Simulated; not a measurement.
# Liquid SrI2 (135 atoms) by DFT dynamics

Wanted: pair distributions and atomic motion in SrI2 (135 atoms) at high temperature.

Calculated with an electronic-structure code; Kohn-Sham DFT, PBE+D3(BJ), PAW (set soft_2, large core), plane waves.

## (1) The structure

The cell holds 135 atoms: 45 Sr and 90 I. Its edges and angles: a = 18.535 Å, b = 18.535 Å, c = 18.535 Å, α = 90.0°, β = 90.0°, γ = 90.0°. 135 atoms (45 Sr, 90 I) packed at random in a cube at 4.01 g/cm³ and pushed apart as soft spheres, cations and anions kept from their own kind; a start for melting by ab initio MD, not an equilibrated structure. The density is the measured one of the melt at 900 K (4.0065 g/cm³).

What the set-up can't give: Sampling is at Γ alone, for a cell whose shortest periodic width is 19 Å. The levels lack spin–orbit coupling, which is large for the heavy elements here.

## (2) Single point at the start

The forces at the start show how far the geometry lies from a minimum of this functional.

input.yaml

```yaml
crystal:
  lattice:
    - [18.5353, 0.0, 0.0]
    - [0.0, 18.5353, 0.0]
    - [0.0, 0.0, 18.5353]
  atoms:
    - { symbol: Sr, position: [0.47023, 0.16534, 0.55211] }
    - { symbol: Sr, position: [0.95119, 0.30696, 0.54931] }
    - { symbol: Sr, position: [0.56683, 0.93427, 0.0463] }
    - { symbol: Sr, position: [0.28904, 0.38791, 0.72192] }
    [... 125 atom lines left out ...]
    - { symbol: I, position: [0.41153, 0.26072, 0.71544] }
    - { symbol: I, position: [0.50082, 0.54628, 0.89119] }
    - { symbol: I, position: [0.28866, 0.48418, 0.87014] }
    - { symbol: I, position: [0.10218, 0.2193, 0.57571] }
    - { symbol: I, position: [0.61578, 0.22561, 0.63188] }
    - { symbol: I, position: [0.95757, 0.84302, 0.06674] }
kpoints:
  mp_grid: { grid: [1, 1, 1] }
hamiltonian:
  xc: pbe
  pseudopotentials: { kind: paw, core: large }
  dispersion: d3bj
scf:
  occupations: { method: fermi_dirac, width: 0.116 }
output:
  forces: true
```

On the command line:

```sh
$ dft run input.yaml --threads 32 --pin off --max-ram 143360MiB --backend cuda --events-out ev --progress --plain --runs-dir out
```

Run time: 4.1 s. Hardware: 1 × NVIDIA GB200 with 32 threads of Arm Neoverse V2, shared host; peak memory 1.8 GiB.

That memory is the host's; the program planned up to 13.5 GiB on the GPU. Forces of this run were stored rounded, and per-atom blocks of the log weren't kept.

The program notes that potentials were chosen by core size.

Read from the output:

```
free energy            : -624785.2831 eV
free energy per atom   : -4628.0391 eV/atom
SCF cycles             : 22
r.m.s. force component : 0.4298 eV/Å
longest force          : 1.711 eV/Å
Fermi energy           : 3.863 eV
```

The r.m.s. force component of 0.43 eV/Å sets the starting point.

Length of the force by element:

```csv
element,coordination,atoms,mean length of the force (eV/Å),spread,least,most
I,all,90,0.546,0.239,0.158,1.32
Sr,all,45,0.916,0.337,0.446,1.71
```

## (3) Melting at 1350 K

The random start is held at a high temperature, to make it forget its packing.

Changes to input.yaml since step 2:

```diff
@@ -17 +17,8 @@
   forces: true
+md:
+  timestep: 3
+  n_steps: 210
+  ensemble: nvt_langevin
+  temperature: 1350
+  initial_velocities: maxwell_boltzmann
+  seed: 2725
```

The job ended after 4 min (1 × NVIDIA GB200 with 32 threads; peak memory 2 GiB).

That memory is the host's.

The program notes that it switched symmetry off.

The trajectory, sampled:

```csv
time (fs),T (K),potential (meV/atom)
0.0,1340,0.0
45.0,1395,3.2
90.0,1599,-12.3
126.0,1527,-34.3
162.0,1620,-62.7
207.0,1568,-65.5
252.0,1574,-80.6
297.0,1549,-105.0
333.0,1422,-116.3
378.0,1423,-116.0
423.0,1431,-142.4
468.0,1322,-153.8
504.0,1301,-158.0
540.0,1445,-163.7
585.0,1443,-159.2
630.0,1573,-177.1
```

Mean square displacement from the first frame to the last: Sr 2.0 Å², I 1.3 Å².

Table of mean square displacement by time lag:

```csv
time lag (fs),I (Å²),Sr (Å²)
3,2.5e-4,4.0e-4
15,0.00605,0.00959
27,0.0188,0.0297
42,0.0427,0.0674
54,0.0670,0.105
66,0.0950,0.148
81,0.134,0.205
93,0.167,0.252
105,0.201,0.299
120,0.244,0.357
132,0.279,0.401
144,0.313,0.445
159,0.355,0.497
171,0.388,0.537
183,0.419,0.576
198,0.457,0.623
210,0.486,0.660
222,0.514,0.696
237,0.548,0.742
249,0.574,0.779
261,0.599,0.816
276,0.630,0.863
288,0.655,0.902
300,0.679,0.942
315,0.709,0.995
```

Over the second half of 630 fs the temperature averages 1437 K with swings of 79 K r.m.s. From first frame to last Sr has the largest mean square displacement, 2.0 Å² at the end; the farthest move is 2.85 Å. By the end of the lags followed (0.32 ps), the least mobile element has a mean square displacement of 0.71 Å², too little over such short lags to show that the memory of the start is lost. The run spans 0.63 ps, too short for its means to be equilibrium values.

## (4) Brought to 900 K

A Langevin thermostat brings the cell to the temperature of interest.

input.yaml

```yaml
crystal:
  lattice:
    - [18.5353, 0.0, 0.0]
    - [0.0, 18.5353, 0.0]
    - [0.0, 0.0, 18.5353]
  atoms:
    - { symbol: Sr, position: [0.46539, 0.12892, 0.5654] }
    - { symbol: Sr, position: [0.03953, 0.25373, 0.51985] }
    - { symbol: Sr, position: [0.53694, 0.89263, 0.00506] }
    - { symbol: Sr, position: [0.27102, 0.33474, 0.6432] }
    [... 125 atom lines left out ...]
    - { symbol: I, position: [0.41724, 0.24703, 0.71421] }
    - { symbol: I, position: [0.45276, 0.53349, 0.89508] }
    - { symbol: I, position: [0.31197, 0.42995, 0.77676] }
    - { symbol: I, position: [0.15262, 0.20706, 0.63805] }
    - { symbol: I, position: [0.60501, 0.20769, 0.61574] }
    - { symbol: I, position: [0.9892, 0.88831, 0.02668] }
kpoints:
  mp_grid: { grid: [1, 1, 1] }
hamiltonian:
  xc: pbe
  pseudopotentials: { kind: paw, core: large }
  dispersion: d3bj
scf:
  occupations: { method: fermi_dirac, width: 0.078 }
output:
  forces: true
md:
  timestep: 3
  n_steps: 200
  ensemble: nvt_langevin
  temperature: 900
  initial_velocities: maxwell_boltzmann
  seed: 4370
```

The job ended after 3 min (1 × NVIDIA GB200 with 32 threads; peak memory 1.9 GiB; 12 min of CPU time).

That memory is the host's.

Rows from the run:

```csv
time (fs),T (K),potential (meV/atom)
0.0,893,0.0
45.0,919,-20.5
81.0,1011,-34.8
126.0,987,-44.5
153.0,858,-45.1
198.0,915,-49.4
243.0,907,-57.2
279.0,860,-53.3
315.0,843,-48.0
351.0,763,-44.3
396.0,869,-50.7
441.0,1004,-62.4
477.0,982,-61.1
522.0,1013,-67.7
558.0,899,-60.7
600.0,871,-51.1
```

Mean square displacement from the first frame to the last: Sr 0.89 Å², I 0.63 Å².

Table of mean square displacement by time lag:

```csv
time lag (fs),I (Å²),Sr (Å²)
3,1.6e-4,2.3e-4
15,0.00374,0.00560
27,0.0116,0.0172
39,0.0230,0.0340
51,0.0374,0.0546
63,0.0539,0.0780
75,0.0721,0.103
87,0.0913,0.128
102,0.116,0.160
114,0.136,0.185
126,0.155,0.209
138,0.174,0.232
150,0.192,0.254
162,0.209,0.275
174,0.226,0.296
186,0.241,0.316
201,0.259,0.342
213,0.273,0.361
225,0.286,0.381
237,0.298,0.400
249,0.310,0.418
261,0.323,0.436
273,0.335,0.454
285,0.347,0.472
300,0.362,0.494
```

Over the second half of 600 fs the temperature averages 904 K with swings of 80 K r.m.s. From first frame to last Sr has the largest mean square displacement, 0.89 Å² at the end; the farthest move is 1.84 Å. The run spans 0.60 ps, too short for its means to be equilibrium values.

## (5) Liquid at 900 K

The hot cell is sampled with a Nosé–Hoover thermostat, which disturbs diffusion little, and with stress on.

input.yaml

```yaml
crystal:
  lattice:
    - [18.5353, 0.0, 0.0]
    - [0.0, 18.5353, 0.0]
    - [0.0, 0.0, 18.5353]
  atoms:
    - { symbol: Sr, position: [0.5079, 0.11652, 0.50831] }
    - { symbol: Sr, position: [0.02133, 0.25852, 0.50465] }
    - { symbol: Sr, position: [0.54302, 0.89067, 0.99867] }
    - { symbol: Sr, position: [0.28164, 0.3168, 0.68477] }
    [... 125 atom lines left out ...]
    - { symbol: I, position: [0.42618, 0.24031, 0.7157] }
    - { symbol: I, position: [0.48133, 0.56833, 0.83709] }
    - { symbol: I, position: [0.34052, 0.43913, 0.81883] }
    - { symbol: I, position: [0.13964, 0.20498, 0.6076] }
    - { symbol: I, position: [0.63472, 0.20801, 0.59724] }
    - { symbol: I, position: [0.98053, 0.88398, 0.04823] }
kpoints:
  mp_grid: { grid: [1, 1, 1] }
hamiltonian:
  xc: pbe
  pseudopotentials: { kind: paw, core: large }
  dispersion: d3bj
scf:
  occupations: { method: fermi_dirac, width: 0.078 }
output:
  forces: true
  stress: true
md:
  timestep: 3
  n_steps: 1020
  ensemble: nvt_nose_hoover
  temperature: 900
  initial_velocities: maxwell_boltzmann
  seed: 4760
```

Wall time 15 min (1 × NVIDIA GB200 with 32 threads); peak memory 1.8 GiB; 68 min of CPU time.

That memory is the host's.

The program notes that the SCF threshold is loose for the stress.

Rows from the run:

```csv
time (fs),T (K),potential (meV/atom),conserved (meV/atom)
0.0,900,0.0,0.00
198.0,940,-21.6,-0.01
396.0,923,-36.5,-0.01
627.0,754,-37.4,-0.02
825.0,901,-34.2,0.00
1023.0,834,-24.6,-0.01
1221.0,1070,-29.8,-0.01
1419.0,886,-27.2,-0.01
1620.0,748,-22.9,-0.01
1815.0,1047,-45.8,-0.02
2046.0,942,-39.4,-0.02
2244.0,928,-35.8,-0.01
2442.0,854,-35.1,-0.01
2673.0,765,-37.5,-0.01
2871.0,987,-44.2,-0.02
3060.0,889,-33.7,-0.01
```

Mean square displacement from the first frame to the last: Sr 5.1 Å², I 5.4 Å².

Mean square displacement against time lag:

```csv
time lag (fs),I (Å²),Sr (Å²)
3,1.6e-4,2.3e-4
66,0.0729,0.0981
129,0.240,0.280
192,0.434,0.434
255,0.615,0.559
321,0.783,0.701
384,0.923,0.844
447,1.05,0.971
510,1.16,1.08
573,1.27,1.17
639,1.37,1.26
702,1.45,1.34
765,1.53,1.42
828,1.62,1.50
891,1.70,1.57
957,1.79,1.65
1020,1.87,1.74
1083,1.96,1.82
1146,2.05,1.90
1209,2.13,1.98
1275,2.22,2.06
1338,2.31,2.14
1401,2.39,2.20
1464,2.46,2.25
1530,2.55,2.31
```

The vibrational density of states has structure finer than the step of the table below, so its rows give means over 50 cm⁻¹, whole bins alone (the curve runs from 0 to 1497 cm⁻¹). Peaks (cm⁻¹: height): I 40.8: 8.61; Sr 34.0: 2.53, 108.9: 2.68.

From 817 steps of 3.0 fs, resolution about 14 cm-1. Table of vibrational density of states by wavenumber; means over each step; values in 1e-3 per cm⁻¹:

```csv
wavenumber (cm⁻¹),I,Sr
50,7.14,2.02
100,3.07,2.42
150,0.670,1.25
200,0.0952,0.166
250,0.0219,0.0350
300,0.00671,0.00898
350,0.00144,0.00170
400,4.3e-4,6.0e-4
450,1.3e-4,1.9e-4
```

Over the second half of 3060 fs the temperature averages 902 K with swings of 68 K r.m.s. The conserved energy stays within 0.03 meV/atom. From first frame to last I has the largest mean square displacement, 5.4 Å² at the end; the farthest move is 5.69 Å. By the end of the lags followed (1.53 ps), the least mobile element has a mean square displacement of 2.3 Å². The slope of the later half of the mean square displacement gives diffusion coefficients of about 2.2e-5 cm²/s (I); over so short a run these are rough. The vibrational density of states (I) has its highest peak at 40.8 cm⁻¹. The run spans 3.06 ps, short against slow rearrangements.

## (6) Structure statistics late in the run

The g(r) is a mean over the second half; what follows it is taken at the last frame.

Density 4.01 g/cm³, 47.17 Å³ an atom.

Mean of 14 frames. Pair distribution functions g(r), in bins of 0.2 Å:

```csv
r (Å),total,I-I,I-Sr,Sr-Sr
2.80,0.05,0.00,0.11,0.00
3.00,0.86,0.00,1.94,0.00
3.20,1.97,0.01,4.42,0.00
3.40,1.80,0.08,3.98,0.00
3.60,1.27,0.48,2.39,0.00
3.80,1.15,1.19,1.38,0.02
4.00,1.20,1.90,0.78,0.08
4.20,1.23,2.18,0.54,0.26
4.40,1.19,2.09,0.39,0.74
4.60,1.13,1.82,0.44,1.11
4.80,1.03,1.46,0.46,1.60
5.00,0.89,1.12,0.44,1.81
5.20,0.89,0.96,0.54,1.96
5.40,0.82,0.79,0.56,1.98
5.60,0.75,0.65,0.66,1.52
5.80,0.80,0.73,0.74,1.30
6.00,0.86,0.75,0.89,1.17
6.20,0.99,0.89,1.03,1.28
6.40,1.01,1.00,0.99,1.12
6.60,1.06,0.94,1.20,0.98
6.80,1.06,0.89,1.27,0.91
7.00,1.07,0.89,1.35,0.67
7.20,1.10,0.88,1.42,0.71
7.40,1.06,0.91,1.31,0.68
7.60,1.06,0.98,1.23,0.71
7.80,1.02,1.00,1.11,0.71
```

Bonds by pair of elements; cutoffs follow the first minimum of g(r), held within bounds set by covalent radii, and pairs that aren't listed don't count as bonded:

```csv
pair A-B,cutoff (Å),bonds,mean length (Å),spread (Å),shortest (Å),B about A,A about B
I-Sr,4.43,303,3.51,0.348,2.89,3.37,6.73
```

How many atoms have how many bonded neighbours:

```csv
element,mean,2,3,4,5,6,7,8
I,3.37,9,44,32,5,0,0,0
Sr,6.73,0,0,0,3,9,30,3
```

Bond angles (no mean is given where the spread exceeds 20°):

```csv
angle,count,mean (°),spread (°)
I-Sr-I,879,-,-
Sr-I-Sr,383,-,-
```

Bond length by coordination (bonds to H left out):

```csv
element,coordination,atoms,mean bond length (Å)
I,2,9,3.24
I,3,44,3.44
I,4,32,3.57
I,5,5,3.73
Sr,5,3,3.46
Sr,6,9,3.48
Sr,7,30,3.51
Sr,8,3,3.57
```

For some of the pairs, g(r) has its first main peak near 4.2 Å (I-I) and 3.3 Å (I-Sr). By these cutoffs 49 % of I atoms have 3 and 67 % of Sr atoms have 7 bonded neighbours. Bonds at I atoms with 2 neighbours average 3.24 Å, against 3.73 Å at those with 5.

## (7) Single point at the last frame

The last frame is solved once more, with the analyses that the dynamics left out.

input.yaml

```yaml
crystal:
  lattice:
    - [18.5353, 0.0, 0.0]
    - [0.0, 18.5353, 0.0]
    - [0.0, 0.0, 18.5353]
  atoms:
    - { symbol: Sr, position: [0.39475, 0.18122, 0.53905] }
    - { symbol: Sr, position: [0.95213, 0.32045, 0.56025] }
    - { symbol: Sr, position: [0.62001, 0.83381, 0.92384] }
    - { symbol: Sr, position: [0.26336, 0.2945, 0.73762] }
    [... 125 atom lines left out ...]
    - { symbol: I, position: [0.40366, 0.17596, 0.73032] }
    - { symbol: I, position: [0.60924, 0.45171, 0.76719] }
    - { symbol: I, position: [0.42374, 0.38251, 0.76844] }
    - { symbol: I, position: [0.21024, 0.19211, 0.58883] }
    - { symbol: I, position: [0.57216, 0.24467, 0.58963] }
    - { symbol: I, position: [0.88191, 0.92061, 0.96324] }
kpoints:
  mp_grid: { grid: [1, 1, 1] }
hamiltonian:
  xc: pbe
  pseudopotentials: { kind: paw, core: large }
  dispersion: d3bj
scf:
  occupations: { method: fermi_dirac, width: 0.078 }
output:
  forces: true
  stress: true
  populations: true
  dos:
    method: { smearing: { sigma: 0.08 } }
    de: 0.1
    projected: { site_lists: { I: [I], Sr: [Sr] } }
  eigenvalues: true
  write_density: true
  write_potential: true
  volumetric_format: npy
  elf: true
```

Run time: 4.3 s. Hardware: 1 × NVIDIA GB200 with 32 threads; peak memory 1.8 GiB; 15 s of CPU time.

That memory is the host's; the program planned up to 13.6 GiB on the GPU.

Read from the output:

```
free energy                                      : -624820.6294 eV
free energy per atom                             : -4628.3010 eV/atom
SCF cycles                                       : 10
pressure                                         : -0.4312 GPa
r.m.s. force component                           : 0.4797 eV/Å
longest force                                    : 1.967 eV/Å
Fermi energy                                     : 4.403 eV
gap (highest filled to lowest empty level) : 2.128 eV
spilling of the projection                       : 0.01115
```

Neighbours are counted within 4.43 Å (I-Sr), the cutoffs taken from the dynamics.

Length of the force by element and coordination:

```csv
element,coordination,atoms,mean length of the force (eV/Å),spread,least,most
I,all,90,0.715,0.381,0.0956,1.92
I,2,9,0.671,0.371,0.231,1.50
I,3,44,0.692,0.340,0.0957,1.47
I,4,32,0.753,0.420,0.196,1.92
I,5,5,0.750,0.444,0.336,1.60
Sr,all,45,0.747,0.449,0.148,1.97
Sr,5,3,0.593,0.0882,0.517,0.717
Sr,6,9,0.609,0.419,0.221,1.72
Sr,7,30,0.787,0.427,0.148,1.97
Sr,8,3,0.910,0.737,0.306,1.95
```

Löwdin charges by element and coordination (they lack the spilled electrons, 0.089 e an atom on average):

```csv
element,coordination,atoms,mean charge (e),spread,least,most
I,all,90,-0.656,0.0168,-0.694,-0.615
I,2,9,-0.665,0.0162,-0.694,-0.642
I,3,44,-0.657,0.018,-0.694,-0.620
I,4,32,-0.653,0.0154,-0.675,-0.615
I,5,5,-0.654,-,-0.661,-0.651
Sr,all,45,1.58,0.0139,1.54,1.61
Sr,5,3,1.59,0.0178,1.56,1.60
Sr,6,9,1.59,-,1.58,1.60
Sr,7,30,1.58,0.014,1.54,1.61
Sr,8,3,1.58,-,1.57,1.59
```

Density of states as counts of states in windows of 1 eV (from the Fermi level), total and some projections:

```csv
from (eV),to (eV),total,I p,I s
-18,-17,18.3,0.2,0.2
-17,-14,0.0,0.0,0.0
-14,-13,67.7,0.2,63.4
-13,-12,105.9,0.4,102.2
-12,-11,6.5,0.0,6.2
-11,-5,0.0,0.0,0.0
-5,-4,89.6,80.4,0.6
-4,-3,200.1,189.2,0.8
-3,-2,188.6,181.4,0.5
-2,-1,61.7,59.6,0.2
-1,0,0.3,0.3,0.0
0,1,0.2,0.0,0.0
1,2,44.4,2.0,0.9
```

The curve was stored every 0.100 eV, coarse against its broadening of 0.08 eV, so these counts are rough.

Between -26 and -18 eV lie 252 more states.

The stored curve holds about 990 of the 1080 electrons; the rest, give or take the few that broadening carries across the Fermi level, lie in deeper levels below its range.

Not all projections were asked for or kept, so they needn't add up to the total.

The levels nearest the highest filled one (over half full), pooled over k-points and spins:

```csv
level less the highest filled one (eV),occupation
-0.372,2
-0.322,2
-0.27,2
-0.254,2
-0.166,2
0,2
2.13,0
2.36,0
2.53,0
2.57,0
2.65,0
2.69,0
```

Mean Löwdin charges: I -0.66, Sr +1.58 e (they miss 1.1 % of the electrons, so they add up to more than the cell's charge).

## (8) Outcome

```
mean temperature, second half (liquid at 900 K)                                : 901.6 K
temperature swing, second half (liquid at 900 K)                               : 68.42 K
mean pressure, second half (liquid at 900 K)                                   : -0.0345 GPa
slope of the conserved energy against time, by least squares (liquid at 900 K) : -0.0009 meV/atom/ps
free energy per atom                                                           : -4628.3010 eV/atom
pressure                                                                       : -0.4312 GPa
r.m.s. force component                                                         : 0.4797 eV/Å
gap (highest filled to lowest empty level)                               : 2.128 eV
wall time of the 5 DFT runs                                                    : 22 min
```

**Reading.** Melting at 1350 K: by the end of the lags followed (0.32 ps), the least mobile element has a mean square displacement of 0.71 Å², too little over such short lags to show that the memory of the start is lost. Liquid at 900 K: by the end of the lags followed (1.53 ps), the least mobile element has a mean square displacement of 2.3 Å². Liquid at 900 K: the slope of the later half of the mean square displacement gives diffusion coefficients of about 2.2e-5 cm²/s (I); over so short a run these are rough. Liquid at 900 K: by these cutoffs 49 % of I atoms have 3 and 67 % of Sr atoms have 7 bonded neighbours. Between filled and empty levels lie 2.13 eV (at Γ alone); a semilocal functional tends to put such gaps too low. In a disordered cell it changes from sample to sample and from frame to frame.

What to keep in mind: The pressure of a single frame lacks the kinetic term, about 0.26 GPa here.

[Logs are printed without paths, hosts, clocks, repeated set-up lines and the standing remarks that a program may print on its own settings, such as how far it seeks lower states.]

[Hosts, paths, dates, database ids (printed as entryN), source tags and the programs' standing remarks are cut or masked in the printed files.]
